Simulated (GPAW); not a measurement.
**wurtzite (GaN)₁₋ₓ(InN)ₓ at x = 0.875: the N K absorption edge**

What does the N K edge look like in wurtzite (GaN)₁₋ₓ(InN)ₓ at x = 0.875?

Program: GPAW 26.7.0. Level of theory: X-ray absorption from dipole matrix elements to empty bands, plane-wave PAW LDA. Results are calculated unless marked as measured.

## Step 1: Starting point

The cell holds 16 atoms: 1 Ga, 8 N and 7 In. Cell: a = 7.001 Å, b = 6.063 Å, c = 5.638 Å, α = 90.0°, β = 90.0°, γ = 90.0°. 16-atom wurtzite cell, 7 of 8 Ga sites taken by In at random, lattice constants typed for the ends and interpolated (Vegard).

As a file:

```xyz
16
Lattice="7.0010 0.0000 0.0000 0.0000 6.0630 0.0000 0.0000 0.0000 5.6383" Properties=species:S:1:pos:R:3 pbc="T T T"
Ga    0.0013    0.0102    0.0122
N     6.9834    2.0227    0.6810
In    0.0000    2.0331    2.8393
N     0.0150    6.0589    3.5101
In    1.7536    3.0254    5.6337
N     1.7347    5.0573    0.6805
In    1.7473    5.0474    2.8228
N     1.7348    3.0310    3.5005
In    3.5100    6.0595    0.0156
N     3.4871    2.0445    0.6900
In    3.5016    2.0207    2.8167
N     3.4999    0.0052    3.5018
In    5.2488    3.0154    5.6334
N     5.2463    5.0450    0.6700
In    5.2377    5.0457    2.8189
N     5.2649    3.0383    3.5010
```

## Step 2: Relaxation

Bond lengths around the absorber set the edge shape, so the atoms are relaxed before any spectrum.

relax.py reads:

```python
import numpy as np
from ase import Atoms
from ase.parallel import parprint, paropen
from gpaw import GPAW, PW, FermiDirac, Mixer, MixerDif, setup_paths
from ase.optimize import BFGS

atoms = Atoms('GaNInNInNInNInNInNInNInN',
    cell=[[7.001, 0, 0],
     [0, 6.063044, 0],
     [0, 0, 5.63825]],
    scaled_positions=[[0.000183, 0.00168, 0.002155],
     [0.997488, 0.333618, 0.120778],
     [0, 0.335333, 0.503573],
     [0.002148, 0.999309, 0.622549],
     [0.250483, 0.498996, 0.999198],
     [0.247773, 0.834121, 0.120686],
     [0.249579, 0.832484, 0.500643],
     [0.247787, 0.499918, 0.620853],
     [0.501358, 0.999417, 0.002761],
     [0.498081, 0.337215, 0.122377],
     [0.500151, 0.333275, 0.499571],
     [0.49991, 0.000857, 0.621086],
     [0.749717, 0.497334, 0.99914],
     [0.749366, 0.832093, 0.118835],
     [0.748139, 0.832203, 0.499958],
     [0.752027, 0.501113, 0.620929]],
    pbc=True)
atoms.calc = GPAW(legacy_gpaw=True, mode=PW(500, force_complex_dtype=True), xc='LDA', setups={},
    kpts={'size': (3, 3, 3), 'gamma': True}, occupations=FermiDirac(0.08),
    charge=0, mixer=Mixer(0.1, 5, 50), maxiter=150,
    convergence={'density': 0.0001, 'eigenstates': 1e-6}, txt='relax.txt')
steps = []
opt = BFGS(atoms, logfile='-')
opt.attach(lambda: steps.append([atoms.get_potential_energy(), float(np.linalg.norm(atoms.get_forces(), axis=1).max())]))
done = opt.run(fmax=0.05, steps=30)
out = dict(done=bool(done), steps=steps, frac=atoms.get_scaled_positions().tolist())
import json
with paropen('out.json', 'w') as f:
    json.dump(out, f)
```

Launch:

```sh
$ OMP_NUM_THREADS=1 mpirun -n 4 gpaw python relax.py
```

Numbers of over 12 decimals in the logs are rounded to 6 here.

Log:

```text
Input parameters:
  convergence: {density: 0.0001,
                eigenstates: 1e-06}
  kpts: {gamma: True,
         size: (3, 3, 3)}
  maxiter: 150
  mixer: {backend: pulay,
          beta: 0.1,
          method: separate,
          nmaxold: 5,
          weight: 50}
  mode: {ecut: 500.0,
         force_complex_dtype: True,
         name: pw}
  occupations: {fixmagmom: False,
                name: fermi-dirac,
[...]
Forces in eV/Ang:
[...]
14 In   -0.01608   -0.00188    0.00653
 15 N    -0.01474   -0.00663   -0.00342
Step     Time          Energy          fmax
BFGS:    0 03:11:00      -96.919610        1.619358
BFGS:    1 03:11:27      -97.064702        1.395488
BFGS:    2 03:12:13      -97.376520        0.481458
BFGS:    3 03:12:44      -97.404634        0.275807
[...]
BFGS:    9 03:15:03      -97.424536        0.131790
BFGS:   10 03:15:30      -97.427017        0.035402
[key lines of the parts left out:]
Converged after 7 iterations.
Dipole moment: (0.587959, 6.674331, -6.719725) |e|*Ang
Free energy:    -97.427017
Fermi level: 6.29070
```

Wall time 5.5 min (4 MPI ranks of Arm Neoverse V1, shared host); peak memory 0.35 GiB.

In 10 steps the energy fell by 507 meV (energies extrapolated to zero smearing) and the largest force to 0.035 eV/Å. Atom 4 (N; the text counts from 1, the script from 0) is among those that moved most, by 0.15 Å.

## Step 3: Ground state of the crystal

The ground state comes first: it tells whether the system has a gap, which decides how the excited electron is treated.

scf.py reads:

```python
import numpy as np
from ase import Atoms
from ase.parallel import parprint, paropen
from gpaw import GPAW, PW, FermiDirac, Mixer, MixerDif, setup_paths
from gpaw.test import gen
setup_paths.insert(0, '.')
gen('N', name='nch1s', xcname='LDA', corehole=(1, 0, 0), write_xml=True)
from gpaw.mpi import world
world.barrier()

atoms = Atoms('GaNInNInNInNInNInNInNInN',
    cell=[[7.001, 0, 0],
     [0, 6.063044, 0],
     [0, 0, 5.63825]],
    scaled_positions=[[0.9995882, 0.9997887, 0.9999264],
     [0.9994075, 0.3100056, 0.1168649],
     [0.9997797, 0.3260129, 0.5005418],
     [0.9997752, 0.0001551, 0.6482431],
     [0.2435739, 0.5005934, 0.0006936],
     [0.2336897, 0.842968, 0.1156552],
     [0.2445409, 0.8365283, 0.500843],
     [0.2475584, 0.5011315, 0.618812],
     [0.4996225, 0.0003366, 0.0013956],
     [0.4994057, 0.3389714, 0.1188544],
     [0.4997204, 0.3349929, 0.5011133],
     [0.4998251, 0.9982921, 0.6184701],
     [0.7552481, 0.5004423, 0.0006063],
     [0.7654592, 0.8428388, 0.1154801],
     [0.7550737, 0.8364828, 0.5007195],
     [0.7519454, 0.5010601, 0.6187171]],
    pbc=True)
atoms.calc = calc = GPAW(legacy_gpaw=True, mode=PW(500, force_complex_dtype=True), xc='LDA', setups={1: 'nch1s'},
    kpts={'size': (3, 4, 4), 'gamma': True}, occupations=FermiDirac(0.05),
    charge=0, mixer=Mixer(0.1, 5, 50), maxiter=150,
    convergence={'density': 0.0001, 'eigenstates': 1e-6}, txt='scf.txt')
energy = atoms.get_potential_energy() + calc.get_reference_energy()
ef = calc.get_fermi_level()
out = dict(energy=energy, fermi=ef, forces=atoms.get_forces().tolist())
parprint(f'all-electron energy {energy:.4f} eV, Fermi level {ef:.4f} eV')
ev = np.array([[calc.get_eigenvalues(k, s) for k in range(len(calc.get_ibz_k_points()))] for s in range(calc.get_number_of_spins())])
out['homo'], out['lumo'], out['counts'] = ev[ev < ef].max(), ev[ev > ef].min(), sorted(set((ev < ef).sum((0, 2)).tolist()))
out['filled'] = (ev[:, 0] < ef).sum(1).tolist()
import json
with paropen('out.json', 'w') as f:
    json.dump(out, f)
```

Launch:

```sh
$ OMP_NUM_THREADS=1 mpirun -n 4 gpaw python scf.py
```

Log:

```text
Input parameters:
  convergence: {density: 0.0001,
                eigenstates: 1e-06}
  kpts: {gamma: True,
         size: (3, 4, 4)}
  maxiter: 150
  mixer: {backend: pulay,
          beta: 0.1,
          method: separate,
          nmaxold: 5,
          weight: 50}
  mode: {ecut: 500.0,
         force_complex_dtype: True,
         name: pw}
  occupations: {fixmagmom: False,
                name: fermi-dirac,
                width: 0.05}
  setups: {1: nch1s}

Initialize ...

[... PAW data sets ...]

Reference energy: -1183415.084603  # eV

Spin-paired calculation

[... convergence settings ...]
Symmetries present (total): 1
  [... symmetry matrices ...]

48 k-points: 3 x 4 x 4 Monkhorst-Pack grid + [0.000000,1/8,1/8]
26 k-points in the irreducible part of the Brillouin zone
       k-points in crystal coordinates                weights
   0:     0.00000000    0.00000000    0.00000000          1/48
   1:     0.00000000    0.00000000    0.25000000          2/48
   2:     0.00000000    0.00000000    0.50000000          1/48
   3:     0.00000000    0.25000000   -0.25000000          2/48
   4:     0.00000000    0.25000000    0.00000000          2/48
   5:     0.00000000    0.25000000    0.25000000          2/48
   6:     0.00000000    0.25000000    0.50000000          2/48
   7:     0.00000000    0.50000000    0.00000000          1/48
   8:     0.00000000    0.50000000    0.25000000          2/48
   9:     0.00000000    0.50000000    0.50000000          1/48
          ...
  25:     0.33333333    0.50000000    0.50000000          2/48

Wave functions: Plane wave expansion
  Cutoff energy: 500.000 eV
  Number of coefficients (min, max): 6044, 6122
  Pulay-stress correction: 0.000000 eV/Ang^3 (de/decut=0.000000)
  Using FFTW library
  Wavefunction extrapolation:
    Improved wavefunction reuse through dual PAW basis

Occupation numbers: Fermi-Dirac:
  width: 0.0500  # eV

Eigensolver
   Davidson(niter=2)

Densities:
  Coarse grid: 40*32*30 grid
  Fine grid: 80*64*60 grid
  Total Charge: 0.000000

Density mixing:
  Method: separate
  Backend: pulay
  Linear mixing parameter: 0.1
  old densities: 5
  Width of damping distribution: 1.1
  Damping of long wavelength oscillations: 50

[... Hamiltonian set-up ...]
Number of atoms: 16
Number of atomic orbitals: 99
Number of bands in calculation: 85
Number of valence electrons: 134
Bands to converge: occupied

... initialized

Initializing position-dependent things.

Density initialized from atomic densities
Creating initial wave functions:
  85 bands from LCAO basis set

     .----------------Ga
    /|                |
   / |                |
  /  |       N        |
 *   |   In      In   |
 |   | N        N     |
 |   |     In     NIn |
 |   .--N--------N----.
 |  /                /
 | /   In  N    In N/
 |/                /
 *-------In-------*

Atomic positions and initial magnetic moments

Positions:
   0 Ga     6.998117    6.061763    5.637835    ( 0.0000,  0.0000,  0.0000)
   1 N      6.996852    1.879578    0.658914    ( 0.0000,  0.0000,  0.0000)
   2 In     6.999458    1.976631    2.822180    ( 0.0000,  0.0000,  0.0000)
   3 N      6.999426    0.000940    3.654957    ( 0.0000,  0.0000,  0.0000)
   4 In     1.705261    3.035120    0.003911    ( 0.0000,  0.0000,  0.0000)
   5 N      1.636062    5.110952    0.652093    ( 0.0000,  0.0000,  0.0000)
   6 In     1.712031    5.071908    2.823878    ( 0.0000,  0.0000,  0.0000)
[...]
13 N      5.358980    5.110169    0.651106    ( 0.0000,  0.0000,  0.0000)
  14 In     5.286271    5.071632    2.823182    ( 0.0000,  0.0000,  0.0000)
  15 N      5.264370    3.037949    3.488482    ( 0.0000,  0.0000,  0.0000)

Unit cell:
           periodic     x           y           z      points  spacing
  1. axis:    yes    7.001000    0.000000    0.000000    40     0.1750
  2. axis:    yes    0.000000    6.063044    0.000000    32     0.1895
  3. axis:    yes    0.000000    0.000000    5.638250    30     0.1879

  Lengths:   7.001000   6.063044   5.638250
  Angles:   90.000000  90.000000  90.000000

Effective grid spacing dv^(1/3) = 0.1840

iter:   1  -111.609753
iter:   2  -104.137243   -1.00  -0.87
iter:   3   -97.868079   -0.71  -0.99
iter:   4   -97.575374   -1.80  -1.40
iter:   5   -97.449972   -2.81  -1.74
iter:   6   -97.447039   -3.93  -2.69
iter:   7   -97.446651c  -4.29  -2.81
iter:   8   -97.447003c  -4.75  -2.95
iter:   9   -97.446789c  -5.85  -3.12
iter:  10   -97.446603c  -5.47  -3.22
iter:  11   -97.446579c  -5.89  -3.48
iter:  12   -97.446549c  -6.17c -3.77
iter:  13   -97.446549c  -7.37c -4.28c

Converged after 13 iterations.

Dipole moment: (0.587957, 6.673611, -6.718861) |e|*Ang

Energy contributions relative to reference atoms: (reference = -1183415.084603)

Kinetic:       +170.220754
Potential:     -148.345837
External:        +0.000000
XC:            -119.097909
Entropy (-ST):   -0.005831
Local:           -0.220641
SIC:             +0.000000
--------------------------
Free energy:    -97.449464
Extrapolated:   -97.446549

Showing only first 2 kpts
 Kpt  Band  Eigenvalues  Occupancy
  0    65      6.15906    1.74388
  0    66      6.20915    1.42859
  0    67      6.22417    1.29863
  0    68      8.89473    0.00000

  1    65      6.06615    1.95522
  1    66      6.08433    1.93621
  1    67      7.53330    0.00000
  1    68      8.89695    0.00000

Fermi level: 6.25497

No gap
No difference between direct/indirect transitions

Forces in eV/Ang:
  0 Ga   -0.00066   -0.00537    0.01777
  1 N     0.00602    0.01643    0.00821
  2 In   -0.00349   -0.01443   -0.00351
  3 N    -0.00100   -0.01960   -0.00680
  4 In    0.00373   -0.00123    0.00270
  5 N     0.02554   -0.00737    0.00354
  6 In    0.00955   -0.00051    0.00359
[...]
13 N    -0.02148   -0.00378    0.00882
 14 In   -0.01322   -0.00144    0.00523
 15 N    -0.01621   -0.00689   -0.00461
Scalar-relativistic atomic LDA calculation for N (Nitrogen, Z=7)
Core hole in 1s state (1s occupation: 2.0)
300 radial gridpoints.
|------------------------------------------------|
|------------------------------------------------|
[... the atom generator's iteration count ...]

Energy contributions:
-------------------------
Kinetic:      +53.816217
XC:            -6.142385
Potential:   -101.727472
-------------------------
Total:        -54.053639

state      eigenvalue         ekin         rmax
-----------------------------------------------
1s^2.0 :   -14.019608    21.782698        0.149
2s^2.0 :    -0.676924     2.368146        1.016
2p^3.0 :    -0.265967     1.838177        0.965
-----------------------------------------------
(units: Bohr and Hartree)

Generating PAW setup
Kinetic energy of the core from tauc = 43.592016
Cutoffs:
rc(s)=1.140
rc(p)=1.000
rc(d)=1.090
rc(vbar)=1.120
rc(comp)=1.090
rc(nct)=1.140

Kinetic energy of the core states: 43.565395
Charge: 0.0
Core electrons: 2.0
Valence electrons: 5.0
Pseudo-core charge: 0.013034
Shape function alpha=8.417
Pseudo-electron charge 5.012684
state    eigenvalue         norm
--------------------------------
2s(2) :    -0.676924     1.071713
*s    :     0.323076
2p(3) :    -0.265967     0.952074
*p    :     0.734033
*d    :     0.000000
--------------------------------

Diagonalizing with gridspacing h=0.050

state   all-electron     PAW
-------------------------------
2s:      -0.676924    -0.677975
2p:      -0.265967    -0.268121
*d:                    0.048644
*f:                    0.076426
-------------------------------
all-electron energy -1183512.5312 eV, Fermi level 6.2550 eV
```

Elapsed: 95 s, on 4 MPI ranks; peak memory 0.39 GiB.

The mesh shows no gap, so the system is treated as a metal and the core electron is put at the Fermi level (neutral cell).

## Step 4: Cell without a hole, the energy reference

The photon energy needs a difference of total energies, so the cell and mesh of the coming hole run are first run without a hole.

Edit scf.py of step 3 so:

```diff
@@ -32,3 +32,3 @@
 atoms.calc = calc = GPAW(legacy_gpaw=True, mode=PW(500, force_complex_dtype=True), xc='LDA', setups={1: 'nch1s'},
-    kpts={'size': (3, 4, 4), 'gamma': True}, occupations=FermiDirac(0.05),
+    kpts={'size': (3, 3, 3), 'gamma': True}, occupations=FermiDirac(0.1),
     charge=0, mixer=Mixer(0.1, 5, 50), maxiter=150,
```

Log:

```text
Input parameters:
  convergence: {density: 0.0001,
                eigenstates: 1e-06}
  kpts: {gamma: True,
         size: (3, 3, 3)}
  maxiter: 150
  mixer: {backend: pulay,
          beta: 0.1,
          method: separate,
          nmaxold: 5,
          weight: 50}
  mode: {ecut: 500.0,
         force_complex_dtype: True,
         name: pw}
  occupations: {fixmagmom: False,
                name: fermi-dirac,
[...]
2s(2) :    -0.676924     1.071713
*s    :     0.323076
2p(3) :    -0.265967     0.952074
*p    :     0.734033
*d    :     0.000000
--------------------------------

Diagonalizing with gridspacing h=0.050

state   all-electron     PAW
-------------------------------
2s:      -0.676924    -0.677975
2p:      -0.265967    -0.268121
*d:                    0.048644
*f:                    0.076426
-------------------------------
all-electron energy -1183512.5037 eV, Fermi level 6.3372 eV
[key lines of the parts left out:]
Converged after 13 iterations.
Dipole moment: (0.587916, 6.672855, -6.716568) |e|*Ang
Free energy:    -97.431804
Fermi level: 6.33718
```

Run time: 56 s. Hardware: 4 MPI ranks; peak memory 0.34 GiB; 3.8 min of CPU time.

Reference energy: -1183512.504 eV with the cores included.

(Continued in part 2 of 3.)

[Banner, clock and machine lines of the logs are left out without a mark of their own.]

[Logs are printed without paths, hosts, clocks, repeated set-up lines and the standing remarks that a program may print on its own settings, such as how far it seeks lower states.]

[Hosts, paths, dates, database ids (printed as entryN), source tags and the programs' standing remarks are cut or masked in the printed files.]

[Lists of maxima count a maximum above −3 eV only where it reaches 4 % of the highest in the window and stands out from its surroundings by 2 % of it (1.5 % where it reaches 55 %); shoulders and weaker maxima are passed over, and of the rest the first, up to two pre-edge ones and the few strongest are named.]
